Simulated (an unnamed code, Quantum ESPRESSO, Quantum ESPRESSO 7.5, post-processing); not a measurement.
# 2 layers of hexagonal BN between Cu(111) leads, 2.3 Å off each face: ballistic transmission

Wanted: the transmission near the Fermi level and the conductance of this junction: 2 layers of hexagonal BN between Cu(111) leads, 2.3 Å off each face.

Method: plane-wave DFT, PBE, GBRV ultrasoft pseudopotentials (cross-check by the unnamed code with PAW datasets), in Quantum ESPRESSO 7.5.

Most raw output is cut from this account.

## Step 1: Set-up

The cell holds 16 atoms: 12 Cu, 2 B and 2 N. Its edges and angles: a = 2.574 Å, b = 2.574 Å, c = 31.047 Å, α = 90.0°, β = 90.0°, γ = 60.0°. It derives from BN. Regions: left lead, 6 atoms (6 Cu); channel, 4 atoms (2 B and 2 N); right lead, 6 atoms (6 Cu). The structure is stacked along c, and the current runs across the ab planes.

## Step 2: SCF with pw.x

One periodic cell holds a stretch of lead, the junction and more lead; the atoms stay as built.

Contents of scf.in:

```
&control
  prefix = 'scf'
  outdir = './out'
  pseudo_dir = './pseudo'
  calculation = 'scf'
  tprnfor = .true.
/
&system
  ibrav = 0
  nat = 16
  ntyp = 3
  ecutwfc = 40
  ecutrho = 200
  occupations = 'smearing'
  smearing = 'mv'
  degauss = 0.01
/
&electrons
  conv_thr = 1e-07
  mixing_beta = 0.25
  electron_maxstep = 120
  mixing_mode = 'local-TF'
/
ATOMIC_SPECIES
  Cu  63.5460  cu_pbe_v1.2.uspp.F.UPF
  B   10.8100  b_pbe_v1.4.uspp.F.UPF
  N   14.0070  n_pbe_v1.2.uspp.F.UPF
CELL_PARAMETERS angstrom
  2.57386868351903 0.00000000000000 0.00000000000000
  1.28693434175952 2.22903566593269 0.00000000000000
  0.00000000000000 0.00000000000000 31.04710477835262
ATOMIC_POSITIONS crystal
  Cu  0.000000000000 0.000000000000 0.000000000000
  Cu  0.333333333000 0.333333333000 0.067689241714
  Cu  0.666666667000 0.666666667000 0.135378483427
  Cu  0.000000000000 0.000000000000 0.203067725141
  Cu  0.333333333000 0.333333333000 0.270756966855
  Cu  0.666666667000 0.666666667000 0.338446208568
  B   0.666666667000 0.666666667000 0.412527190238
  N   0.000000000000 0.000000000000 0.412527190238
  B   0.000000000000 0.000000000000 0.519783568048
  N   0.666666667000 0.666666667000 0.519783568048
  Cu  0.000000000000 0.000000000000 0.593864549718
  Cu  0.333333333000 0.333333333000 0.661553791432
  Cu  0.666666667000 0.666666667000 0.729243033145
  Cu  0.000000000000 0.000000000000 0.796932274859
  Cu  0.333333333000 0.333333333000 0.864621516573
  Cu  0.666666667000 0.666666667000 0.932310758286
K_POINTS automatic
  11 11 1 0 0 0
```

Run with:

```
$ OMP_NUM_THREADS=1 mpirun -n 4 pw.x -nk 4 -in scf.in > scf.out
```

Hardware: 4 MPI ranks of Arm Neoverse V1, shared host.

This step gave:

| Property | Result |
| --- | --- |
| free energy | -66650.0599 eV |
| Fermi energy | 14.46 eV |

The run needed 29 iterations to bring the estimated error under 1e-07 Ry; the largest force on any atom, held or free, is 1.16 eV/Å.

## Step 3: The open system

prefixt takes both regions from one run: the lead from 0 to bdl, the scattering region from bdl to bds (units of alat). ikind = 1 puts the same lead on both sides. The program's T_tot counts both spins in a run without spin; the tables below give T per spin.

Contents of cond.in:

```
&inputcond
  outdir = './out'
  prefixt = 'scf'
  tran_file = 'cond.dat'
  bdl = 2.4494897430
  bds = 12.0624276517
  ikind = 1
  ewind = 4.0
  epsproj = 1e-05
  nz1 = 7
  energy0 = 0.4
  denergy = -0.4
/
19
  0.00000000 0.00000000 0.00694444
  0.00000000 0.08333333 0.04166667
  0.00000000 0.16666667 0.04166667
  0.00000000 0.25000000 0.04166667
  0.00000000 0.33333333 0.04166667
  0.00000000 0.41666667 0.04166667
  0.00000000 0.50000000 0.02083333
  0.08333333 0.16666667 0.04166667
  0.08333333 0.25000000 0.08333333
  0.08333333 0.33333333 0.08333333
  0.08333333 0.41666667 0.08333333
  0.08333333 0.50000000 0.08333333
  0.16666667 0.33333333 0.04166667
  0.16666667 0.41666667 0.08333333
  0.16666667 0.50000000 0.08333333
  0.16666667 0.58333333 0.04166667
  0.25000000 0.50000000 0.04166667
  0.25000000 0.58333333 0.08333333
  0.33333333 0.66666667 0.01388889
3
```

Run with:

```
$ OMP_NUM_THREADS=1 mpirun -n 4 pwcond.x -in cond.in > cond.out
```

Hardware: 4 MPI ranks.

This step gave:

| Item | Value |
| --- | --- |
| lead channels at the Fermi level, one spin | 0.8125 |
| transmission at the Fermi level, one spin | 0.01332 |
| conductance | 0.01332 G₀ |

Per spin; mean over the k mesh across the current. Open channels, zone mean against energy, zero at the Fermi level:

```
energy (eV)  open channels, zone mean
     -0.400                     0.729
      0.000                     0.812
      0.400                     0.812
```

Per spin; mean over the k mesh across the current. The transmission, zone mean by energy, zero at the Fermi level:

```
energy (eV)  transmission, zone mean
     -0.400                   0.0136
      0.000                   0.0133
      0.400                   0.0258
```

At 0.000 eV; k in fractions of b1, b2. Transmission by k point:

| k1 | k2 | weight | t | channels |
| --- | --- | --- | --- | --- |
| 0 | 0 | 0.006944 | 0 | 0 |
| 0 | 0.08333 | 0.04167 | 0 | 0 |
| 0 | 0.1667 | 0.04167 | 0.04085 | 1 |
| 0 | 0.25 | 0.04167 | 0.02336 | 1 |
| 0 | 0.3333 | 0.04167 | 0.007421 | 1 |
| 0 | 0.4167 | 0.04167 | 0.02313 | 1 |
| 0 | 0.5 | 0.02083 | 0.004551 | 1 |
| 0.08333 | 0.1667 | 0.04167 | 0.04095 | 1 |
| 0.08333 | 0.25 | 0.08333 | 0.02889 | 1 |
| 0.08333 | 0.3333 | 0.08333 | 0.01317 | 1 |
| 0.08333 | 0.4167 | 0.08333 | 0.00544 | 1 |
| 0.08333 | 0.5 | 0.08333 | 0.02033 | 1 |
| 0.1667 | 0.3333 | 0.04167 | 0.01413 | 1 |
| 0.1667 | 0.4167 | 0.08333 | 0.003206 | 1 |
| 0.1667 | 0.5 | 0.08333 | 0.01219 | 1 |
| 0.1667 | 0.5833 | 0.04167 | 0 | 0 |
| 0.25 | 0.5 | 0.04167 | 0.001221 | 1 |
| 0.25 | 0.5833 | 0.08333 | 0 | 0 |
| 0.3333 | 0.6667 | 0.01389 | 0 | 0 |

At no point does T exceed the number of channels.

## Step 4: The open system, with ewind = 2.0 and epsproj = 0.001

A sensitivity test on the input.

cond.w.in, as its differences from the input of step 3:

```diff
@@ -3,3 +3,3 @@
   prefixt = 'scf'
-  tran_file = 'cond.dat'
+  tran_file = 'cond.w.dat'
   bdl = 2.4494897430
@@ -7,4 +7,4 @@
   ikind = 1
-  ewind = 4.0
-  epsproj = 1e-05
+  ewind = 2.0
+  epsproj = 0.001
   nz1 = 7
```

Run with:

```
$ OMP_NUM_THREADS=1 mpirun -n 4 pwcond.x -in cond.w.in > cond.w.out
```

The changed values were drawn from a wide range, not chosen for quality; the comparison shows what they did here together.

Beside the run it was changed from:

```
                                  quantity  this run  unchanged run  difference
 transmission at the Fermi level, one spin   0.01328        0.01332     -4.5e-5
lead channels at the Fermi level, one spin    0.8125         0.8125           0
```

Over all energies T moves by up to 0.0015, at 0.4 eV.

The physical values in this table move by up to 0.34 %.

## Step 5: Cross-check with the unnamed code

A second code with its own PAW datasets, on the same atoms.

Level of this step: plane-wave DFT, PBE, unnamed-code PAW (unnamed code).

Contents of input.yaml:

```yaml
crystal:
  lattice:
    - [2.5738686835, 0.0, 0.0]
    - [1.2869343418, 2.2290356659, 0.0]
    - [0.0, 0.0, 31.0471047784]
  atoms:
    - { symbol: Cu, position: [0.0, 0.0, 0.0] }
    - { symbol: Cu, position: [0.333333333, 0.333333333, 0.0676892417] }
    - { symbol: Cu, position: [0.666666667, 0.666666667, 0.1353784834] }
    - { symbol: Cu, position: [0.0, 0.0, 0.2030677251] }
    - { symbol: Cu, position: [0.333333333, 0.333333333, 0.2707569669] }
    - { symbol: Cu, position: [0.666666667, 0.666666667, 0.3384462086] }
    - { symbol: B, position: [0.666666667, 0.666666667, 0.4125271902] }
    - { symbol: "N", position: [0.0, 0.0, 0.4125271902] }
    - { symbol: B, position: [0.0, 0.0, 0.519783568] }
    - { symbol: "N", position: [0.666666667, 0.666666667, 0.519783568] }
    - { symbol: Cu, position: [0.0, 0.0, 0.5938645497] }
    - { symbol: Cu, position: [0.333333333, 0.333333333, 0.6615537914] }
    - { symbol: Cu, position: [0.666666667, 0.666666667, 0.7292430331] }
    - { symbol: Cu, position: [0.0, 0.0, 0.7969322749] }
    - { symbol: Cu, position: [0.333333333, 0.333333333, 0.8646215166] }
    - { symbol: Cu, position: [0.666666667, 0.666666667, 0.9323107583] }
kpoints:
  mp_grid: { grid: [11, 11, 1] }
hamiltonian:
  xc: pbe
scf:
  occupations: { method: fermi_dirac, width: 0.1 }
  convergence: { dr2_threshold: 1.0e-08 }
output:
  transmission: { leads: [[0, 3]], e_range: [-0.4, 0.4], de: 0.4, kmesh: [12, 12] }
  write_potential: true
  write_density: true
  volumetric_format: npy
```

Run with:

```
$ dft run input.yaml --threads 4 --pin off --max-ram 8192MiB --backend cpu --events-out ev --progress --plain --runs-dir out
```

Run time: 13 s. Hardware: 4 threads; peak memory 0.96 GiB.

Read from the output:

```
free energy                                  : -80585.0728 eV
energy at zero smearing                      : -80585.0215 eV
smearing term TS                             : 0.1027 eV
Fermi energy                                 : 15.05 eV
symmetry operations                          : 12
transmission at the Fermi level, one spin    : 0.01237
step of the lead's Hamiltonian over a period : 219.5 meV
```

Per spin; mean over the k mesh across the current. The transmission, zone mean by energy, zero at the Fermi level:

| energy (eV) | transmission, zone mean |
| --- | --- |
| -0.400 | 0.0147 |
| 0.000 | 0.0124 |
| 0.400 | 0.0295 |

Per spin; mean over the k mesh across the current. The open channels, zone mean stays at 0.812 for energy from -0.4 to 0.4 eV.

The unnamed code finds T = 0.0124 against pwcond's 0.0133.

## Step 6: All levels side by side

All levels:

| step | T at the Fermi level (per spin) | conductance (G0) | r.m.s. T(E) from the first | CPU time of the step (s) | peak memory (GiB) |
| --- | --- | --- | --- | --- | --- |
| unnamed code | 0.01237 | - | 0 | 49.92 | 0.957 |
| pwcond | 0.01332 | 0.01332 | 0.002299 | - | - |
| pwcond, changed setting | 0.01328 | 0.01328 | 0.003095 | - | - |

Per spin; mean over the k mesh across the current. Transmission, zone mean against energy, zero at the Fermi level:

```
energy (eV)  unnamed  pwcond  pwcond, changed setting
     -0.400  0.0147  0.0136                   0.0140
      0.000  0.0124  0.0133                   0.0133
      0.400  0.0295  0.0258                   0.0243
```

## Step 7: Worked from the printed numbers

The Landauer sum over the mesh, Σ w T = 0.0833 × 0.0289 + 0.0417 × 0.0409 + 0.0417 × 0.0409 + … = 0.01332.

G = 0.0133 × 77.48 µS = 1.03 µS a cell. Times the area of 5.737 Å², the resistance-area product is A/G = 55.6 fΩ m², the leads' contact resistance included.

Free electrons at 1 an atom (3 atoms in 36.2 Å³) have k_F = 1.349 1/Å and offer A k_F²/4π = 0.83 channels per spin; the lead has 0.81 on this mesh.

## Step 8: Results

```yaml
conductance_from_t_at_the_fermi_level_a_cell: 0.0133 G₀
conductance_per_area: 18.0 S/μm²
lead_channels_per_spin: 0.81
the_same_conductance_by_dft: 0.0124 G₀
```

**Reading.** The junction conducts 0.0133 G₀ a cell at the Fermi level (PBE, GBRV ultrasoft). At the Fermi level the junction passes 1.6 % of what the leads offer. At the Fermi level pwcond and the unnamed code differ by 7.7 %. The unnamed code finds a step of 220 meV across the lead's period inside the junction cell: the lead is too short to be bulk-like, which bears on both codes. The mean rests on 19 distinct points, the heaviest weighing 0.08, and the mesh was not tested, so even the second digit is unsure. Over -0.4 to 0.4 eV, T lies between 0.013 and 0.026 per spin. The geometry is as built, not relaxed, and the leads are short. A semilocal barrier gap is too small, so real barriers mostly pass less.

[Logs are printed without paths, hosts, clocks, repeated set-up lines and the standing remarks that a program may print on its own settings, such as how far it seeks lower states.]

[Hosts, paths, dates, database ids (printed as entryN), source tags and the programs' standing remarks are cut or masked in the printed files.]

[Maps of the electrostatic potential energy from the unnamed code leave out the sawtooth potential of an applied field or a dipole correction, so their vacuum need not be flat; planar profiles and work functions include it.]
